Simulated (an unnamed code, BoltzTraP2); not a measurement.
## Cs3SCl (invented, antiperovskite type): band edges, effective masses and transport

Aim: where do the bands of Cs3SCl (invented, antiperovskite type) have their extrema, how heavy are electrons and holes, and what Seebeck coefficient follows?

Main program and level: unnamed code; DFT LDA, scalar-relativistic, plane waves, PAW.

## (1) Set-up

The structure is cubic, space group Pm-3m (No. 221). Conventional cell: a = 7.020 Å, b = 7.020 Å, c = 7.020 Å, α = 90.00°, β = 90.00°, γ = 90.00°. Nearest to S lie 6 Cs at 3.51 Å. Nearest to Cs lie 2 S at 3.51 Å. Farther neighbours and most contacts between anions are not listed.

As a file:

```cif
data_structure
_symmetry_space_group_name_H-M 'P 1'
_symmetry_Int_Tables_number 1
_cell_length_a 7.0200
_cell_length_b 7.0200
_cell_length_c 7.0200
_cell_angle_alpha 90.000
_cell_angle_beta 90.000
_cell_angle_gamma 90.000
_cell_volume 345.95
loop_
_atom_site_label
_atom_site_type_symbol
_atom_site_fract_x
_atom_site_fract_y
_atom_site_fract_z
_atom_site_occupancy
Cl1 Cl 0.00000 0.00000 0.00000 1
S2 S 0.50000 0.50000 0.50000 1
Cs3 Cs 0.50000 0.50000 0.00000 1
Cs4 Cs 0.50000 0.00000 0.50000 1
Cs5 Cs 0.00000 0.50000 0.50000 1
```

## (2) A first look on a coarse mesh

A coarse mesh with broad smearing shows cheaply whether there is a gap and how far the cell is from rest. The later settings follow from it.

The input, input.yaml:

```yaml
crystal:
  lattice:
    - [7.02, 0.0, 0.0]
    - [0.0, 7.02, 0.0]
    - [0.0, 0.0, 7.02]
  atoms:
    - { symbol: Cl, position: [0.0, 0.0, 0.0] }
    - { symbol: S, position: [0.5, 0.5, 0.5] }
    - { symbol: Cs, position: [0.5, 0.5, 0.0] }
    - { symbol: Cs, position: [0.5, 0.0, 0.5] }
    - { symbol: Cs, position: [0.0, 0.5, 0.5] }
kpoints:
  mp_grid: { grid: [4, 4, 4] }
hamiltonian:
  xc: lda
scf:
  occupations: { method: gaussian, width: 0.1 }
output:
  forces: true
  stress: true
  eigenvalues: true
```

The run is started by

```sh
dft run input.yaml --threads 4 --pin off --max-ram 9216MiB --backend cpu --events-out ev --progress --plain --runs-dir out
```

Numbers of over 12 decimals in the logs are rounded to 6 here.

What it wrote:

```text
Engine: dft, aarch64-unknown-linux-gnu
Pseudopotentials: kind: paw
Pseudopotential: Cl, paw, valence charge 7, recommended cutoff 420 eV (normal), Cl.paw
Pseudopotential: S, paw, valence charge 6, recommended cutoff 420 eV (normal), S.paw
Pseudopotential: Cs, paw, valence charge 9, recommended cutoff 420 eV (normal), Cs.paw
Functional definition: SPW92
  exchange = slater_x
  correlation = pw_c
Crystal: 5 atoms, lattice volume = 345.948 Å³
Basis set: ecut = 420 eV, 6763 PW (Γ)
Bands: 25, of which v1, the nominal top of the filled ones, is band 20 counted from 1 (19 counted from 0)
Symmetry: 48 space group operations
Space group: Pm-3m (ITA 221), of the structure as read, at distance tolerance 7.0e-5 Å
k-points: 10 of 64
Non-local potential: Cl, projectors of the file, l = 0: 2, l = 1: 2, l = 2: 2
Non-local potential: S, projectors of the file, l = 0: 2, l = 1: 2, l = 2: 2
Non-local potential: Cs, projectors of the file, l = 0: 3, l = 1: 2, l = 2: 2, l = 3: 2
PAW form: soft (Blöchl's): semilocal exchange-correlation on the pseudo side does not see the compensation charge
PAW frozen core: Cl, regenerated for the run's functional, and the local potential with it (the file was generated under x = pbe(κ = 0.804, μ = 0.219515), c = pbe(β = 0.066725))
PAW frozen core: S, regenerated for the run's functional, and the local potential with it (the file was generated under x = pbe(κ = 0.804, μ = 0.219515), c = pbe(β = 0.066725))
PAW frozen core: Cs, regenerated for the run's functional, and the local potential with it (the file was generated under x = pbe(κ = 0.804, μ = 0.219515), c = pbe(β = 0.066725))
PAW one-centre angular grid: Cl, 110 points (default); XC on 64 Gauss nodes
PAW one-centre angular grid: S, 110 points (default); XC on 64 Gauss nodes
PAW one-centre angular grid: Cs, 194 points (default); XC on 64 Gauss nodes
Initial density: superposition of atomic densities (neutral atoms: chi_scale 0, normalization atom), corrected by the library's trained network
Initial wavefunctions: pseudopotential atomic-orbital guess
Functional: x = slater, c = lda
SCF iter   1: F=—  HF=-18433.481372 eV  |F-HF|=—  |Δ(HF+E_count)|=         —  Δρ=3.39e-3  dr2=7.64e-2  ethr=1.77e-3  ⟨swp⟩=8.4  Hψ=1380  notcnv=0
preconditioner: auto → Resta (q_TF=auto, 1.904 Å⁻¹)  ε∞=2.5  [insulator: Δε(μ)=1.233 eV  Ē_g=9.446 eV  σ=0.100 eV  W_gap=1.00  n_scr=32 (ndim 8)  ℏωp=11.6 eV  f_vac=0.258  D(μ)=0.00/eV (n_scr^D=0)  ε∞_Penn≈2.5]
SCF iter   2: F=—  HF=-18433.460737 eV  |F-HF|=—  |Δ(HF+E_count)|=   2.06e-2  Δρ=1.69e-3  dr2=1.33e-2  ethr=1.91e-4  ⟨swp⟩=2.4  Hψ=476  notcnv=0
SCF iter   3: F=—  HF=-18433.458387 eV  |F-HF|=—  |Δ(HF+E_count)|=   2.35e-3  Δρ=6.21e-4  dr2=3.48e-3  ethr=3.33e-5  ⟨swp⟩=2.8  Hψ=434  notcnv=0
automatic band count: iteration 3 solves 24 bands in place of 25: the levels show a gap, and the empty bands left out lie too high to hold charge; the band table lists the bands solved (type scf.n_extra_bands for more)
SCF iter   4: F=—  HF=-18433.458162 eV  |F-HF|=—  |Δ(HF+E_count)|=   2.25e-4  Δρ=1.84e-4  dr2=2.85e-4  ethr=8.69e-6  ⟨swp⟩=2.0  Hψ=296  notcnv=0
SCF iter   5: F=—  HF=-18433.458234 eV  |F-HF|=—  |Δ(HF+E_count)|=   7.16e-5  Δρ=1.03e-4  dr2=7.10e-5  ethr=7.13e-7  ⟨swp⟩=2.0  Hψ=410  notcnv=0
SCF iter   6: F=—  HF=-18433.458338 eV  |F-HF|=—  |Δ(HF+E_count)|=   1.05e-4  Δρ=1.99e-5  dr2=2.07e-6  ethr=1.78e-7  ⟨swp⟩=2.0  Hψ=410  notcnv=0
SCF iter   7: F=-18433.458340 eV  HF=-18433.458340 eV  |F-HF|=6.98e-8  |Δ(HF+E_count)|=   1.25e-6  Δρ=3.03e-6  dr2=4.21e-8  ethr=2.50e-10  ⟨swp⟩=6.0  Hψ=1413  notcnv=0
SCF 1 converged in 7 iterations: F = -18433.458340 eV  dr2 = 4.21e-8
  greatest PAW one-centre occupation: 0.928 electrons in one spin orbital (limit 2), on the Cs atom at site 3 (counted from 0), in its partial waves of l = 0
SCF converged after 7 iterations
Free energy (F): -18433.458340 eV
Harris-Foulkes:  -18433.458340 eV  (|F-HF|=6.98e-8)
Internal energy: -18433.458340 eV  (E = F + TS)
E sigma→0 (E₀):  -18433.458340 eV
Fermi energy:    1.715220 eV
--- Per-component energies (eV) ---
  E_band       = -302.258142
  E_kinetic    = 691.343363
  E_local      = -1689.274347  (includes V_loc(G=0)·N_el)
  E_nonlocal   = 156.789117
  E_hartree    = 599.085393
  E_xc         = -718.436149
  E_vxc        = -586.260364  (∫ρ·V_xc dr)
  E_paw        = -15902.491287  (= ΣΔE_a)
  E_vpaw       = -73.022920  (= ΣTr[D̂ρ^β])
  E_aug_tail   = 0.000097  (compensation charges beyond the density's cutoff)
  E_ewald      = -1571.629886
  E_core_change = 1.155358  (= ΣΔE_core)
  E_smearing   = -0.000000  (= −TS)
  E_closure    = -0.000000  (closes the sum)
  Σ components = -18433.458340   (vs F -18433.458340, Δ=0.00e0)
--- Forces (eV/Å), atoms counted from 1 ---
  atom   1  Cl    -0.00000000     0.00000000     0.00000000
  atom   2  S      0.00000000    -0.00000000    -0.00000000
  atom   3  Cs    -0.00000000     0.00000000     0.00000000
  atom   4  Cs    -0.00000000    -0.00000000     0.00000000
  atom   5  Cs     0.00000000    -0.00000000    -0.00000000
  max |Σ_I F_I| component: 1.32e-29 eV/Å
--- Stress (GPa, compression-positive) ---
       -1.717984       0.000000       0.000000
        0.000000      -1.717984       0.000000
        0.000000       0.000000      -1.717984
  P = ⅓ Tr σ = -1.7180 GPa (-17.180 kbar)
--- Band table (eV; the first three rows and the last of 10) ---
  k-point 0: bands = [... 16 lower, -0.4865, 1.1909, 1.1909, 1.1909, 2.2283, 3.8459, 3.8459, 4.2829]
  k-point 1: bands = [... 16 lower, -0.4916, 0.8212, 1.1570, 1.1570, 2.5829, 3.8434, 4.1292, 4.3808]
  k-point 2: bands = [... 16 lower, -0.4966, 0.5161, 1.1251, 1.1251, 3.2969, 3.3707, 4.5118, 4.6303]
  k-point 9: bands = [... 16 lower, -0.5074, 0.3857, 0.3857, 0.3857, 3.9655, 4.3433, 4.3433, 4.3433]
```

The job ended after 1.4 s (4 threads of Arm Neoverse V2, shared host; peak memory 0.6 GiB).

Numbers from this step:

| Item | Value |
| --- | --- |
| free energy | -18433.4583 eV |
| pressure | -1.718 GPa |
| energy per atom | -3686.6917 eV |
| volume per atom | 69.19 Å³ |
| VBM k | 0, 0, 0 |
| CBM k | 0, 0, 0 |
| gap on the ground-state mesh | 1.037 eV |
| direct gap on the ground-state mesh | 1.037 eV |

The cell starts stretched (-1.7 GPa), and the mesh shows a gap of 1.04 eV.

## (3) Relaxing the structure

Band edges move by tens of meV for each per cent of volume, so cell and ions are relaxed before anything is read from the bands.

input.yaml, the sections that differ from step 2:

```yaml
scf:
  occupations: { method: gaussian, width: 0.02 }
output:
  forces: true
  stress: true
  eigenvalues: true
  write_density: true
  write_potential: true
  elf: true
  volumetric_format: npy
relax:
  adjacent_minimum: "off"
  f_tol: 0.005
  max_steps: 80
  cell: { stress_tol: 0.05 }
# crystal, kpoints, hamiltonian: as in step 2
```

What it wrote:

```text
[...]
Crystal: 5 atoms, lattice volume = 345.948 Å³
Basis set: ecut = 420 eV, 6763 PW (Γ)
Bands: 25, of which v1, the nominal top of the filled ones, is band 20 counted from 1 (19 counted from 0)
Symmetry: 48 space group operations
[...]
k-points: 10 of 64
[...]
SCF iter   1: F=—  HF=-18433.480959 eV  |F-HF|=—  |Δ(HF+E_count)|=         —  Δρ=3.40e-3  dr2=7.66e-2  ethr=1.77e-3  ⟨swp⟩=10.2  Hψ=1466  notcnv=0
[...]
SCF iter   7: F=-18433.458340 eV  HF=-18433.458340 eV  |F-HF|=6.69e-8  |Δ(HF+E_count)|=   1.31e-6  Δρ=3.01e-6  dr2=4.27e-8  ethr=2.50e-10  ⟨swp⟩=14.3  Hψ=2203  notcnv=0
SCF 1 converged in 7 iterations: F = -18433.458340 eV  dr2 = 4.27e-8
[...]
relax step   1: F+E_penalty+E_count = -18433.45833972 eV  Δ(F+E_penalty+E_count) = +0.000e0 eV  max|allowed force component| = 1.094e-29 eV/Å  Δτ_max = 0.0000 Å  P = -1.718 GPa  Ω = 345.948 Å³  (7 SCF iters, dr2 threshold 1.00e-7 eV, accepted)
Crystal: 5 atoms, lattice volume = 327.320 Å³
Basis set: ecut = 420 eV, 6403 PW (Γ)
[...]
iter 1 solved again at ethr=9.58e-5 eV; its pass at ethr=3.10e-3 eV (dr2=3.83e-2 eV) is discarded
[...]
SCF iter   6: F=-18433.649936 eV  HF=-18433.649935 eV  |F-HF|=5.86e-7  |Δ(HF+E_count)|=   1.54e-8  Δρ=1.01e-5  dr2=4.65e-7  ethr=1.25e-9  ⟨swp⟩=14.0  Hψ=2304  notcnv=0
SCF 2 converged in 6 iterations: F = -18433.649936 eV  dr2 = 4.65e-7
[...]
relax step   2: F+E_penalty+E_count = -18433.64993588 eV  Δ(F+E_penalty+E_count) = -1.916e-1 eV  max|allowed force component| = 6.830e-30 eV/Å  Δτ_max = 0.0000 Å  P = -1.564 GPa  Ω = 327.320 Å³  energy of the carried Pulay correction = +9.097e-5 eV  (6 SCF iters, dr2 threshold 5.00e-7 eV, accepted)
Crystal: 5 atoms, lattice volume = 280.939 Å³
Basis set: ecut = 420 eV, 5449 PW (Γ)
[...]
SCF iter   7: F=-18434.000429 eV  HF=-18434.000428 eV  |F-HF|=1.60e-7  |Δ(HF+E_count)|=   6.74e-7  Δρ=4.65e-6  dr2=1.14e-7  ethr=1.25e-9  ⟨swp⟩=15.4  Hψ=2173  notcnv=0
SCF 3 converged in 7 iterations: F = -18434.000429 eV  dr2 = 1.14e-7
relax step   3: F+E_penalty+E_count = -18434.00042856 eV  Δ(F+E_penalty+E_count) = -3.505e-1 eV  max|allowed force component| = 4.937e-30 eV/Å  Δτ_max = 0.0000 Å  P = -0.712 GPa  Ω = 280.939 Å³  energy of the carried Pulay correction = +3.411e-4 eV  (7 SCF iters, dr2 threshold 5.00e-7 eV, accepted)
[...]
relax step   4: F+E_penalty+E_count = -18434.03226215 eV  Δ(F+E_penalty+E_count) = -3.183e-2 eV  max|allowed force component| = 9.151e-30 eV/Å  Δτ_max = 0.0000 Å  P = +0.494 GPa  Ω = 251.321 Å³  energy of the carried Pulay correction = +5.212e-4 eV  (7 SCF iters, dr2 threshold 5.00e-7 eV, accepted)
[...]
relax step   5: F+E_penalty+E_count = -18434.04684579 eV  Δ(F+E_penalty+E_count) = -1.458e-2 eV  max|allowed force component| = 7.271e-30 eV/Å  Δτ_max = 0.0000 Å  P = -0.059 GPa  Ω = 262.674 Å³  energy of the carried Pulay correction = +4.500e-4 eV  (6 SCF iters, dr2 threshold 5.00e-7 eV, accepted)
[...]
relax step   6: F+E_penalty+E_count = -18434.04709961 eV  Δ(F+E_penalty+E_count) = -2.538e-4 eV  max|allowed force component| = 7.744e-30 eV/Å  Δτ_max = 0.0000 Å  P = -0.004 GPa  Ω = 261.420 Å³  energy of the carried Pulay correction = +4.578e-4 eV  (6 SCF iters, dr2 threshold 8.63e-9 eV, accepted)
[...]
SCF iter   1: F=—  HF=-18434.046361 eV  |F-HF|=—  |Δ(HF+E_count)|=         —  Δρ=7.67e-5  dr2=1.48e-6  ethr=1.47e-6  ⟨swp⟩=3.4  Hψ=2112  notcnv=0
eigensolver tolerance schedule: the retry pair's looser diagonalisation over-reported the residual by 395.04 of it (diagonalisation noise at 0.23 of the residual, at the tolerance the schedule requests for it); recorded, not acted on — ethr = c·dr2/N_el stays at c = 1.0e-1
[...]
SCF iter   2: F=—  HF=-18434.046324 eV  |F-HF|=—  |Δ(HF+E_count)|=   3.76e-5  Δρ=3.91e-5  dr2=3.86e-7  ethr=3.70e-9  ⟨swp⟩=2.1  Hψ=386  notcnv=0
[...]
SCF iter   5: F=-18434.046324 eV  HF=-18434.046324 eV  |F-HF|=1.46e-11  |Δ(HF+E_count)|=  7.28e-12  Δρ=6.14e-8  dr2=1.14e-11  ethr=1.00e-12  ⟨swp⟩=7.4  Hψ=1333  notcnv=0
SCF 7 converged in 5 iterations: F = -18434.046324 eV  dr2 = 1.14e-11
[...]
relax step   7: F+E_penalty+E_count = -18434.04632441 eV  Δ(F+E_penalty+E_count) = +7.752e-4 eV  max|allowed force component| = 1.528e-30 eV/Å  Δτ_max = 0.0000 Å  P = -0.003 GPa  Ω = 261.420 Å³  stress off target by 2.57e-3 GPa  SCF on the basis re-selected at this cell (its energy is not comparable with the rows above)  (5 SCF iters)
basis re-selected at this cell: Δ(F+E_penalty+E_count) = +7.752e-4 eV, ΔP = +0.001 GPa vs the last step (what re-selecting the basis moved, of the pressure what is left beyond the Pulay correction that the steps carried, after the strain that the cell walked since its last selection, with what the two solves' SCF thresholds leave and, on support functions, any second-order correction that the steps lacked; it is no measure of the basis error at this ecutwfc). The dense FFT grid was sized anew with the basis: this SCF ran on 45×45×45 points, the steps before it on 48×48×48, so part of this shift can come from that change (see relax.cell in the input reference). [rest of the remark cut]
SCF converged after 5 iterations
Free energy (F): -18434.046324 eV
[...]
Internal energy: -18434.046324 eV  (E = F + TS)
E sigma→0 (E₀):  -18434.046324 eV
Fermi energy:    3.405491 eV
[...]
--- Stress (GPa, compression-positive) ---
       -0.002572      -0.000000      -0.000000
       -0.000000      -0.002572       0.000000
       -0.000000       0.000000      -0.002572
  P = ⅓ Tr σ = -0.0026 GPa (-0.026 kbar)
--- Band table (eV; the first three rows and the last of 10) ---
  k-point 0: bands = [... 16 lower, 0.5387, 3.0052, 3.0052, 3.0052, 3.8053, 5.3092, 5.3092, 5.6777, ... 1 higher]
  k-point 1: bands = [... 16 lower, 0.5238, 2.3497, 2.9425, 2.9425, 4.2571, 5.4395, 5.6777, 5.8017, ... 1 higher]
  k-point 2: bands = [... 16 lower, 0.5090, 1.7989, 2.8873, 2.8873, 5.1178, 5.1681, 5.9696, 6.2907, ... 1 higher]
  k-point 9: bands = [... 16 lower, 0.5135, 1.5337, 1.5337, 1.5337, 5.4336, 6.1783, 6.1783, 6.1783, ... 1 higher]
--- Relaxed structure (6 steps of the walk, 6 accepted, 1 SCFs on fresh bases) ---
  F+E_penalty+E_count = -18434.04632441 eV   max|allowed force component| = 1.528e-30 eV/Å   (the final SCF, on the basis selected at the relaxed cell)
  cell:  # Å, volume = 261.4200 Å³
    - [6.394103, 0, 0]
    - [0, 6.394103, 0.0]
    - [0, 0.0, 6.394103]
  atoms:
    - { symbol: Cl, position: [0, 0, 0] }
    - { symbol: S, position: [0.5, 0.5, 0.5] }
    - { symbol: Cs, position: [0.5, 0.5, 0] }
    - { symbol: Cs, position: [0.5, 0, 0.5] }
    - { symbol: Cs, position: [0, 0.5, 0.5] }
```

Wall time 10 s (4 threads); peak memory 0.64 GiB.

Relaxation path:

```
step  energy less that of the first step (eV)  largest force component (eV/Å)  pressure (GPa)  volume (Å³)
   1                                   0.0000                          0.0000           -1.72       345.95
   2                                  -0.1916                          0.0000           -1.56       327.32
   3                                  -0.5421                          0.0000           -0.71       280.94
   4                                  -0.5739                          0.0000            0.49       251.32
   5                                  -0.5885                          0.0000           -0.06       262.67
   6                                  -0.5888                          0.0000            0.00       261.42
  7*                                  -0.5880                          0.0000            0.00       261.42
```

Relaxation steps marked * repeat the geometry before them on a plane-wave basis chosen anew for their cell, so energy and pressure can jump there.

The run keeps the 48 symmetry operations that it works with, so distortions that break them were not tested.

```
conventional cell, symmetrised  before  after   change
                         a (Å)   7.020  6.394   -8.9 %
                         b (Å)   7.020  6.394   -8.9 %
                         c (Å)   7.020  6.394   -8.9 %
              volume (Å³/atom)   69.19  52.28  -24.4 %
```

The relaxed structure:

```
Cl S Cs
1.0
     6.39410    0.00000    0.00000
     0.00000    6.39410    0.00000
     0.00000    0.00000    6.39410
Cl S Cs
1 1 3
Direct
  0.00000 0.00000 0.00000
  0.50000 0.50000 0.50000
  0.50000 0.50000 0.00000
  0.50000 0.00000 0.50000
  0.00000 0.50000 0.50000
```

This step gave:

| Property | Result |
| --- | --- |
| free energy | -18434.0463 eV |
| pressure | -0.002572 GPa |
| energy per atom | -3686.8093 eV |
| volume per atom | 52.28 Å³ |
| gap on the ground-state mesh | 0.8001 eV |
| direct gap on the ground-state mesh | 0.8001 eV |

ELF in the ac plane at fractional y = 0.500, with atoms of S and Cs within 0.2 Å of it. It is the smooth field of the valence electrons, not physical close to the nuclei.

Ten even steps from '_' (0.00) to '@' (0.88), each cell a mean:
```
________==%%@@%%--..**@@@@##::______
________::**@@@@%%%%@@@@%%==..______
__________--**%%@@@@%%##==..________
::..________..::====--::..______..::
##**--____....::::::::::..____..==##
@@@@##::__::**####%%##**==....==%%@@
@@@@@@++..==%%@@@@@@@@@@**::::##@@@@
==##@@##..==%%@@##++%%@@##::--%%@@**
__==@@##::==@@%%::__++@@%%::==@@%%..
..**@@##..==@@@@++::##@@##::==@@%%--
%%@@@@**..==%%@@@@%%@@@@##::::%%@@%%
@@@@%%--__--##%%@@@@%%%%**....**@@@@
%%%%++..__..--==========::..__--**%%
==--..________....::....________::==
__________..--**######++::__________
________..++%%@@@@@@@@@@##--________
________--%%@@@@**==##@@@@**..______
________==%%@@%%..__==@@@@##::______
```
Columns run along a (6.4 Å), rows up along c (6.4 Å). Atoms in or near the plane, at fractional coordinates: S at (0.50, 0.50), Cs at (0.50, 0.00), Cs at (0.00, 0.50).

Valence density in the ac plane at fractional y = 0.500, with atoms of S and Cs within 0.2 Å of it. It is the smooth field of the valence electrons, not physical close to the nuclei.

Ten even steps from '0' (0.0 e/Å³) to '9' (1.1 e/Å³), each cell a mean:
```
000002696489410000
000001489996200000
000000146653100000
000000012211000000
100000011110000001
431000123321000124
984101247763101369
798311489996211598
179412596297312694
488411498697312696
996211369984211489
653100134542100146
210000011211000012
000000011110000000
000000124431000000
000000368984100000
000001598798300000
000002694179410000
```
Columns run along a (6.4 Å), rows up along c (6.4 Å). Atoms in or near the plane, at fractional coordinates: S at (0.50, 0.50), Cs at (0.50, 0.00), Cs at (0.00, 0.50).

Electrostatic potential energy in the ac plane at fractional y = 0.500, with atoms of S and Cs within 0.2 Å of it. With pseudopotentials it is smooth inside the atoms' cores, unlike the true potential.

Ten even steps from '_' (-28 eV) to '@' (7 eV), each cell a mean:
```
@@@@@@@@@@##==..::::....**%%@@@@@@@@
@@@@@@@@@@%%**::......--##%%@@@@@@@@
@@@@@@@@@@@@%%**==--==##%%@@@@@@@@@@
@@@@@@@@@@@@@@%%%%%%%%@@@@@@@@@@@@@@
%%%%@@@@@@@@@@@@@@@@@@@@@@@@@@@@%%%%
++**%%@@@@@@@@@@@@@@@@@@@@@@@@%%##**
..::++%%@@@@@@##====**%%@@@@@@##--..
....::**@@@@%%--____..**@@@@%%==....
::....++@@@@##..__..__==@@@@%%--..::
::..::**@@@@%%::______==@@@@%%==..::
....--##@@@@@@**::..--##@@@@%%**::..
--==##%%@@@@@@@@%%##%%@@@@@@@@%%**==
##%%%%@@@@@@@@@@@@@@@@@@@@@@@@@@%%##
@@@@@@@@@@@@@@@@@@@@@@@@@@@@@@@@@@@@
@@@@@@@@@@@@%%##**++**%%@@@@@@@@@@@@
@@@@@@@@@@%%##--::..::++%%@@@@@@@@@@
@@@@@@@@@@%%==........::**%%@@@@@@@@
@@@@@@@@@@##--..::::....++%%@@@@@@@@
```
Columns run along a (6.4 Å; values clipped at the 3rd and 97th percentile), rows up along c (6.4 Å). Atoms in or near the plane, at fractional coordinates: S at (0.50, 0.50), Cs at (0.50, 0.00), Cs at (0.00, 0.50).

## (4) Relaxing the structure

This relaxation starts from the cell in which the run before ended, with a plane-wave basis chosen for that cell.

Edit input.yaml of step 3 so:

```diff
@@ -2,5 +2,5 @@
   lattice:
-    - [7.02, 0.0, 0.0]
-    - [0.0, 7.02, 0.0]
-    - [0.0, 0.0, 7.02]
+    - [6.3941028051, 0.0, 0.0]
+    - [0.0, 6.3941028051, 0.0]
+    - [0.0, 0.0, 6.3941028051]
   atoms:
```

What it wrote:

```text
[...]
Crystal: 5 atoms, lattice volume = 261.420 Å³
Basis set: ecut = 420 eV, 5137 PW (Γ)
Bands: 25, of which v1, the nominal top of the filled ones, is band 20 counted from 1 (19 counted from 0)
Symmetry: 48 space group operations
[...]
k-points: 10 of 64
[...]
--- Relaxed structure (1 steps of the walk, 1 accepted, 1 SCFs on fresh bases) ---
[...]
cell:  # Å, volume = 261.4200 Å³
    - [6.3941028051, 0.0, 0.0]
    - [0.0, 6.3941028051, 0.0]
    - [0.0, 0.0, 6.3941028051]
  atoms:
    - { symbol: Cl, position: [0.0, 0.0, 0.0] }
    - { symbol: S, position: [0.5, 0.5, 0.5] }
    - { symbol: Cs, position: [0.5, 0.5, 0.0] }
    - { symbol: Cs, position: [0.5, 0.0, 0.5] }
    - { symbol: Cs, position: [0.0, 0.5, 0.5] }
[key lines of the parts left out:]
SCF converged after 5 iterations
Free energy (F): -18434.046324 eV
Fermi energy:    3.405492 eV
P = ⅓ Tr σ = -0.0026 GPa (-0.026 kbar)
```

Elapsed: 2.7 s, on 4 threads; peak memory 0.55 GiB.

Little changed from the start: no atom moved by 0.005 Å and no cell edge by 0.1 %.

[end of part 1 of 4]

[Launcher and loader lines and one remark on files are left out of these logs.]

[Logs are printed without paths, hosts, clocks, repeated set-up lines and the standing remarks that a program may print on its own settings, such as how far it seeks lower states.]

[Hosts, paths, dates, database ids (printed as entryN), source tags and the programs' standing remarks are cut or masked in the printed files.]
